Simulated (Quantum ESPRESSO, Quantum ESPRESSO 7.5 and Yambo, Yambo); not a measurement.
# BaF2 (1T monolayer): G0W0 with and without spin-orbit coupling

Aim: spinor G0W0 for BaF2 (1T monolayer) beside the scalar-relativistic result.

Calculated with Quantum ESPRESSO 7.5 and Yambo 5.3.0; PBE and many-body steps on it, plane waves.

## (1) Starting point

The cell holds 3 atoms: 1 Ba and 2 F. Cell: a = 4.217 Å, b = 4.217 Å, c = 15.000 Å, α = 90.0°, β = 90.0°, γ = 120.0°. Vacuum lies along c.

The structure was relaxed with PBE. The runs that relaxed it are not among those shown. Spin-orbit coupling is left out unless a step names it.

## (2) Empty states on the mesh, 6×6×1 mesh, 194 bands

This step: Quantum ESPRESSO 7.5; DFT, PBE, plane waves, norm-conserving pseudopotentials.

The sums over transitions need many empty states on a uniform mesh; this step solves for them.

Contents of pw.in:

```
&control
  calculation = 'nscf'
  prefix = 'x'
  outdir = 'o'
  pseudo_dir = 'pseudo'
/
&system
  ibrav = 0
  nat = 3
  ntyp = 2
  ecutwfc = 72.0
  nbnd = 194
  force_symmorphic = .true.
/
&electrons
  conv_thr = 1e-9
  electron_maxstep = 80
  diago_full_acc = .true.
  diago_thr_init = 5e-6
/
ATOMIC_SPECIES
  Ba 137.33 Ba.upf
  F 18.998 F.upf
CELL_PARAMETERS angstrom
  4.2167468358 0.0000000000 0.0000000000
  -2.1083734179 3.6518098811 0.0000000000
  0.0000000000 0.0000000000 15.0000000000
ATOMIC_POSITIONS crystal
  Ba 0.0000000000 0.0000000000 0.5000000000
  F 0.3333333333 0.6666666667 0.5651331561
  F 0.6666666667 0.3333333333 0.4348668439
K_POINTS automatic
  6 6 1 0 0 0
```

On the command line:

```console
$ OMP_NUM_THREADS=1 mpirun -n 4 pw.x -nk 4 -in pw.in > pw.out
```

What it wrote:

```text
Program PWSCF v.7.5 starts

     This program is part of the open-source Quantum ESPRESSO suite
     for quantum simulation of materials; please cite
         "P. Giannozzi et al., J. Phys.:Condens. Matter 21 395502 (2009);
         "P. Giannozzi et al., J. Phys.:Condens. Matter 29 465901 (2017);
         "P. Giannozzi et al., J. Chem. Phys. 152 154105 (2020);
     in publications or presentations arising from this work. More details at

     Atomic positions and unit cell read from directory:
     o/x.save/

     Message from routine setup:
[...]
k = 0.0000 0.3849 0.0000 ( 16068 PWs)   bands (ev):

[...]
23.3846  23.8615  24.1759  24.3079  24.5554  24.9184  25.0039  25.4738
     [... 13 further rows ...]
    47.4161  47.5219  47.6123  47.6507  47.8261  48.0682  48.1490  48.2015
    48.7578  48.7922

          k = 0.0000-0.5774 0.0000 ( 16072 PWs)   bands (ev):

     [... further k-points ...]

     highest occupied, lowest unoccupied level (ev):    -4.8513    1.3868

     XML data file, pseudopotentials, collected wavefunctions

=------------------------------------------------------------------------------=
   JOB DONE.
=------------------------------------------------------------------------------=
```

The job ended after 55 s (4 MPI ranks of Arm Neoverse V2, shared host; peak memory 1.3 GiB).

This step gave:

```
gap                                                           : 6.238 eV
k of the valence top                                          : 0.1667, 0.1667, 0
k of the conduction bottom                                    : 0, 0, 0
least direct gap                                              : 6.239 eV
k points computed                                             : 7
lowest point of the top converged band, above the valence top : 53.0209 eV
```

On this mesh the gap is 6.238 eV.

The density comes from a self-consistent run that is not shown.

## (3) Conversion and set-up

This step: Yambo 5.3.0; conversion and set-up on PBE, plane waves, norm-conserving pseudopotentials.

The states are converted to the many-body program's format and the q mesh is built.

On the command line:

```console
$ (cd o/x.save; p2y > p2y.log; mv SAVE ../..); yambo > setup.log
```

What it wrote:

```text
 Yambo, version 5.3.0

 [02] CORE Variables Setup
 =========================

  [02.01] Unit cells
  ==================

  Cell kind             :  HCP
  Atoms in the cell     :  Ba  F
  number of Ba atoms    :  1
  number of F  atoms    :  2

  List of atomic masses
  Mass of Ba    :  137.3300
  Mass of F     :  18.99800

  List of atomic coordinates    : [cc]
  Ba1       :   0.00000   0.00000  14.17295  order 1
  F1       : -0.39842E-09   4.6006       16.019      order 2
  F2       :   3.98425   2.30031  12.32669  order 3

[...]
BZ  Q-points                                      :   36

 K/Q-points units:
 rlu = crystal or reduced units; cc = cartesian coordinates; iku = interal k-units

 Q [1]          [rlu]:  0.000000  0.000000  0.000000
 Q [2]          [rlu]:  0.22542E-19  0.16667       0.0000
 Q [3]          [rlu]:  0.45083E-19  0.33333       0.0000
 Q [4]          [rlu]: -0.67625E-19 -0.50000       0.0000
 Q [5]          [rlu]:  0.166667  0.166667  0.000000
 Q [6]          [rlu]:  0.166667  0.333333  0.000000
 Q [7]          [rlu]:  0.333333  0.333333  0.000000

  [03.01] X indexes
  =================

   [03.01.01] Sigma indexes
   ========================

 [06] Game Over & Game summary
```

## (4) Scalar-relativistic

Now the one-shot GW correction: screening in the RPA, then the self-energy of the levels asked for.

This step: G0W0 on PBE, plane waves, norm-conserving pseudopotentials.

Contents of gw1.in:

```
HF_and_locXC
gw0
dyson
ppa
em1d
rim_cut
rim_w
RandQpts= 3000000
RandGvec= 100 RL
CUTGeo= "slab z"
RandGvecW= 9 RL
EXXRLvcs= 72 Ry
VXCRLvcs= 288 Ry
Chimod= "HARTREE"
% BndsRnXp
 1 | 194 |
%
NGsBlkXp= 10.5 Ry
% LongDrXp
 1 | 1 | 0 |
%
% GbndRnge
 1 | 194 |
%
DysSolver= "n"
ExtendOut
PPAPntXp= 27.21138 eV
% QPkrange
 5 | 5 | 11 | 14 |
 1 | 1 | 11 | 14 |
%
```

On the command line:

```console
$ OMP_NUM_THREADS=1 mpirun -n 4 yambo -F gw1.in -J gw1 -C gw1 > gw1.log
```

What it wrote:

```text
 Yambo, version 5.3.0

 [02] CORE Variables Setup
 =========================

  [... cell, symmetries and grids as in the set-up ...]

  [02.05] Energies & Occupations
  ==============================

  [X] === General ===
  [X] Electronic Temperature                        :  0.000000  0.000000 [eV K]
  [X] Bosonic    Temperature                        :  0.000000  0.000000 [eV K]
  [X] Finite Temperature mode                       : no
  [X] El. density                                   :  0.10390E+24 [cm-3]
  [X] Fermi Level                                   : -4.851256 [eV]

  [X] === Gaps and Widths ===
  [X] Conduction Band Min                           :  6.238022 [eV]
  [X] Valence Band Max                              :  0.000000 [eV]
  [X] Filled Bands                                  :  12
  [X] Empty Bands                                   :   13  194
  [X] Direct Gap                                    :  6.239252 [eV]
  [X] Direct Gap localized at k                     :  1
  [X] Indirect Gap                                  :  6.238022 [eV]
  [X] Indirect Gap between kpts                     :   5   1
  [X] Last valence band width                       :  0.075739 [eV]
  [X] 1st conduction band width                     :  1.762546 [eV]

 [03] Transferred momenta grid and indexing
 ==========================================

 IBZ Q-points                                      :   7
 BZ  Q-points                                      :   36

 K/Q-points units:
 rlu = crystal or reduced units; cc = cartesian coordinates; iku = interal k-units

 Q [1]          [rlu]:  0.000000  0.000000  0.000000
 Q [2]          [rlu]:  0.22542E-19  0.16667       0.0000
 Q [3]          [rlu]:  0.45083E-19  0.33333       0.0000
 Q [4]          [rlu]: -0.67625E-19 -0.50000       0.0000
 Q [5]          [rlu]:  0.166667  0.166667  0.000000
 Q [6]          [rlu]:  0.166667  0.333333  0.000000
 Q [7]          [rlu]:  0.333333  0.333333  0.000000

 [04] Coloumb potential Random Integration (RIM)
 ===============================================

 Performing RIM of v_slab

  [04.01] RIM initialization
  ==========================

  * Diagonal components only detected *

  8 x (sBL volume)        :  0.035363 [a.u.]
  sBZ random points       :  3000000
  Points outside the sBZ  :  24001124
  RL volume               :  0.159135 [a.u.]
  Integrated volume       :  0.159128 [a.u.]

  [04.02] RIM integrals
  =====================

  Gamma point sphere radius             :  0.035631 [a.u.]
  Points outside the sphere             :  2398760
  [Int_sBZ(q=0) 1/q^2]*(Vol_sBZ)^(-1/3) =:  7.425070
                                 should be <:  7.795600

  Summary of Coulomb integrals for non-metallic bands |Q|[au] RIM/Bare

  Q [1] 0.100000E-4 0.952469 * Q [2] 0.151748 0.969489
  Q [5] 0.262834 1.015545 * Q [3] 0.303495 1.017749
  Q [6] 0.401486 1.015738 * Q [4] 0.455243 1.013878
  Q [7] 0.525669 1.010823
  Non-periodic chartesian directions : none
  Optical renormalization            :  28.34589 [au]
  Polarizability dimension           : length

 [05] Coloumb potential CutOffslab
 =================================

 Cut directionsZ
 Slab Cutoff:Z
 Symmetry test passed : yes

 [06] Dipoles
 ============

  [06.01] Setup: observables and procedures
  =========================================

 [07] Dynamic Dielectric Matrix (PPA)
 ====================================

 [WR./gw1//ndb.pp]---------------------------------------------------------------
  Brillouin Zone Q/K grids (IBZ/BZ)                :    7   36    7   36
  RL vectors                                       :  19113 [WF]
  Coulomb cutoff potential                         : slab z
  Electronic Temperature                           :  0.000000 [K]
  Bosonic    Temperature                           :  0.000000 [K]
  PPA    diel. fun.  energies                      : Perdew, Burke & Ernzerhof(X)+Perdew, Burke & Ernzerhof(C)
  wavefunctions                                    : Perdew, Burke & Ernzerhof(X)+Perdew, Burke & Ernzerhof(C)
[...]
RL vectors in the sum                            :  19113
  [r,Vnl] included                                 : yes
  Field direction                                  :  0.707107E-5  0.707107E-5   0.00000
  BZ energy Double Grid                            : no
  BZ energy DbGd points                            : 0
  BZ Q point size factor                           : -1.000000
  X Optical Averaged directions                    : none

 [08] Local Exchange-Correlation + Non-Local Fock
 ================================================

 [VXC] Plane waves :  128685
 [EXS] Plane waves :  16169

 QP @ state[ 1 ] K range:  1  1
 QP @ state[ 1 ] b range:  11  14
 QP @ state[ 2 ] K range:   5   5
 QP @ state[ 2 ] b range:  11  14

 [xc] Functional : Perdew, Burke & Ernzerhof(X)+Perdew, Burke & Ernzerhof(C)
 [xc] LIBXC used to calculate xc functional
  PP Number of Atomic Species                      :  2
  NLCC RL compoments                               :  128685
  PP Number of Atomic Species                      :  2
  NLCC RL compoments                               :  128685

 [xc] E_xc :  -13.08809 [Ha]
      E_xc :  -26.17618 [Ry]

  Local XC kind (lXC) : Perdew, Burke & Ernzerhof(X)+Perdew, Burke & Ernzerhof(C)
  Non-Local XC kind (nlXC) : Hartree-Fock

  Corrections @ K [1] :  [eV]
 <11|nlXC|11> = -29.26417  0.19089E-16 <11|lXC|11> = -21.85889  0.000000
 <12|nlXC|12> = -29.26421 -0.49313E-18 <12|lXC|12> = -21.85889  0.18882E-15
 <13|nlXC|13> = -1.796942  0.11312E-18 <13|lXC|13> = -4.546656  0.000000
 <14|nlXC|14> = -1.239699  0.15579E-18 <14|lXC|14> = -3.040162  0.000000

  Corrections @ K [5] :  [eV]
 <11|nlXC|11> = -28.67253 -0.17517E-17 <11|lXC|11> = -21.25353 -0.47204E-15
 <12|nlXC|12> = -29.20083  0.96179E-17 <12|lXC|12> = -21.79038 -0.37763E-15
 <13|nlXC|13> = -2.339680 -0.23602E-18 <13|lXC|13> = -5.264931  0.94408E-16
 <14|nlXC|14> = -3.535172  0.21906E-18 <14|lXC|14> = -6.737483 -0.32453E-16

 [09] Dyson equation: Newton solver
 ==================================

  [09.01] RIM-W interpolation
  ===========================

  [WARNING] RIM-W works only for 2D semiconductors with slab cutoff
  Found compatible q grid: 2D
  q_min[ 1 ]:  0.16667      0.13897E-11   0.0000     [rlu]
   0.166667  0.083333  0.000000 [iku]
  q_min[ 2 ]:  0.22542E-19  0.16667       0.0000     [rlu]
   0.22542E-19  0.16667       0.0000     [iku]
  G-vectors :   9
  G-vectors loaded:   61
  Number of interpolated frequencies:  2

  Evaluating coefficients q = 0
  Evaluating coefficients q = 0

  [09.02] RIM-W integrals
  =======================

  8 x (sBL volume)        :  0.035363 [a.u.]
  sBZ random points       :  3000000
  Points outside the sBZ  :  24001124
  RL volume               :  0.159135 [a.u.]
  Integrated volume       :  0.159128 [a.u.]

  [09.03] RIM integrals
  =====================

  Comparison between head Wc = W - v averages: < Wc > [au] RIM-W/RIM

   < -Wc [Q = 1] > 0.654566E-2 0.312487E-5 * < -Wc [Q = 2] > 0.001940 0.001879
   < -Wc [Q = 3] > 0.437458E-3 0.431728E-3 * < -Wc [Q = 4] > 0.160937E-3 0.159663E-3
   < -Wc [Q = 5] > 0.610973E-3 0.602001E-3 * < -Wc [Q = 6] > 0.220822E-3 0.218924E-3
   < -Wc [Q = 7] > 0.109918E-3 0.109294E-3

  Comparison between head Wc = W - v averages: < Wc > [au] RIM-W/RIM

   < -Wc [G = 1,G`=0] > 0.654566E-2 0.312487E-5 * < -Wc [G = 2,G`=0] >-0.773478E-3  0.00000
   < -Wc [G = 3,G`=0] >-0.773412E-3  0.00000 * < -Wc [G = 4,G`=0] > 0.479865E-4  0.00000
   < -Wc [G = 5,G`=0] > 0.479779E-4  0.00000 * < -Wc [G = 6,G`=0] >-0.157135E-4  0.00000
   < -Wc [G = 7,G`=0] >-0.157003E-4  0.00000 * < -Wc [G = 8,G`=0] >-0.205159E-5  0.00000
   < -Wc [G = 9,G`=0] >-0.205323E-5  0.00000

 [10] G0W0 (W PPA)
 =================

 [  GW  ] Bands range     :    1  194
 [GW/PPA] G damping       :  0.100000 [eV]

 QP @ state[ 1 ] K range:  1  1
 QP @ state[ 1 ] b range:  11  14
 QP @ state[ 2 ] K range:   5   5
 QP @ state[ 2 ] b range:  11  14

  Sc/G bands                                       :    1  194
  Sc/G damping                                     :  0.100000 ev
  Sc bands terminator                              : no
  Sx RL components                                 :  16169

  QP @ state[ 1 ] K range                          :  1  1
  QP @ state[ 1 ] b range                          :  11  14
  QP @ state[ 2 ] K range                          :   5   5
  QP @ state[ 2 ] b range                          :  11  14
  GF energies kind                                 : Perdew, Burke & Ernzerhof(X)+Perdew, Burke & Ernzerhof(C)
  GF WF`s kind                                     : Perdew, Burke & Ernzerhof(X)+Perdew, Burke & Ernzerhof(C)
  Xs energies kind                                 : Perdew, Burke & Ernzerhof(X)+Perdew, Burke & Ernzerhof(C)
  Xs WF`s kind                                     : Perdew, Burke & Ernzerhof(X)+Perdew, Burke & Ernzerhof(C)

 [14] Game Over & Game summary
```

This step gave:

```
G0W0 gap on the points computed              : 9.777 eV
starting gap on the mesh                     : 6.238 eV
k of the valence top                         : 0, 0, 0
k of the conduction bottom                   : 0, 0, 0
least direct G0W0 gap on the computed points : 9.777 eV
Z at the valence top                         : 0.8070
Z at the conduction bottom                   : 0.9359
```

The gap on the mesh goes from 6.24 eV to 9.78 eV, a correction of +3.54 eV.

## (5) Empty states on the mesh, 6×6×1 mesh, 388 bands

This step: Quantum ESPRESSO 7.5; DFT, PBE with spin-orbit coupling, plane waves, norm-conserving pseudopotentials.

pw.in: that of step 2 with these lines changed.

```diff
@@ -11,4 +11,6 @@
   ecutwfc = 72.0
-  nbnd = 194
+  nbnd = 388
   force_symmorphic = .true.
+  noncolin = .true.
+  lspinorb = .true.
 /
```

On the command line:

```console
$ OMP_NUM_THREADS=1 mpirun -n 4 pw.x -nk 4 -in pw.in > pw.out
```

What it wrote:

```text
[banner, memory and clock lines left out]
Program PWSCF v.7.5 starts

     Atomic positions and unit cell read from directory:
     o/x.save/

     Message from routine setup:
     using ibrav=0 with symmetry is DISCOURAGED, use correct ibrav instead

     G-vector sticks info

     bravais-lattice index     =            0
     lattice parameter (alat)  =       7.9685  a.u.
     unit-cell volume          =    1558.7395 (a.u.)^3
     number of atoms/cell      =            3
     number of atomic types    =            2
     number of electrons       =        24.00
[...]
[... 37 further rows ...]
[...]
47.7354  47.7354  48.3367  48.3367

          k = 0.0000 0.3849 0.0000 ( 16068 PWs)   bands (ev):

[...]
12.8392  12.8392  13.3754  13.3754  13.6947  13.6947  13.9054  13.9054
     [... 37 further rows ...]
    47.8271  47.8271  48.0640  48.0640  48.1487  48.1487  48.2029  48.2029
    48.7424  48.7424  48.7960  48.7960

          k = 0.0000-0.5774 0.0000 ( 16072 PWs)   bands (ev):

     [... further k-points ...]

     highest occupied, lowest unoccupied level (ev):    -4.7918    1.3888

     XML data file, pseudopotentials, collected wavefunctions
```

Wall time 5.8 min (4 MPI ranks); peak memory 4.4 GiB; 23 min of CPU time.

This step gave:

```yaml
gap: 6.181 eV
k_of_the_valence_top: 0, 0, 0
k_of_the_conduction_bottom: 0, 0, 0
least_direct_gap: 6.181 eV
k_points_computed: 7
lowest_point_of_the_top_converged_band_above_the_valence_top: 52.9733 eV
```

On this mesh the gap is 6.181 eV.

The density comes from a self-consistent run that is not shown, made with spin-orbit coupling and fully relativistic files.

(Part 1 of 2 ends here.)

[Paths, hosts, dates, memory and timing lines, banners, echoed tables and standing remarks are left out of the program output.]

[Logs are printed without paths, hosts, clocks, repeated set-up lines and the standing remarks that a program may print on its own settings, such as how far it seeks lower states.]

[Runs of the session that timed out or met a known fault of the program may be left out.]

[Hosts, paths, dates, database ids (printed as entryN), source tags and the programs' standing remarks are cut or masked in the printed files.]
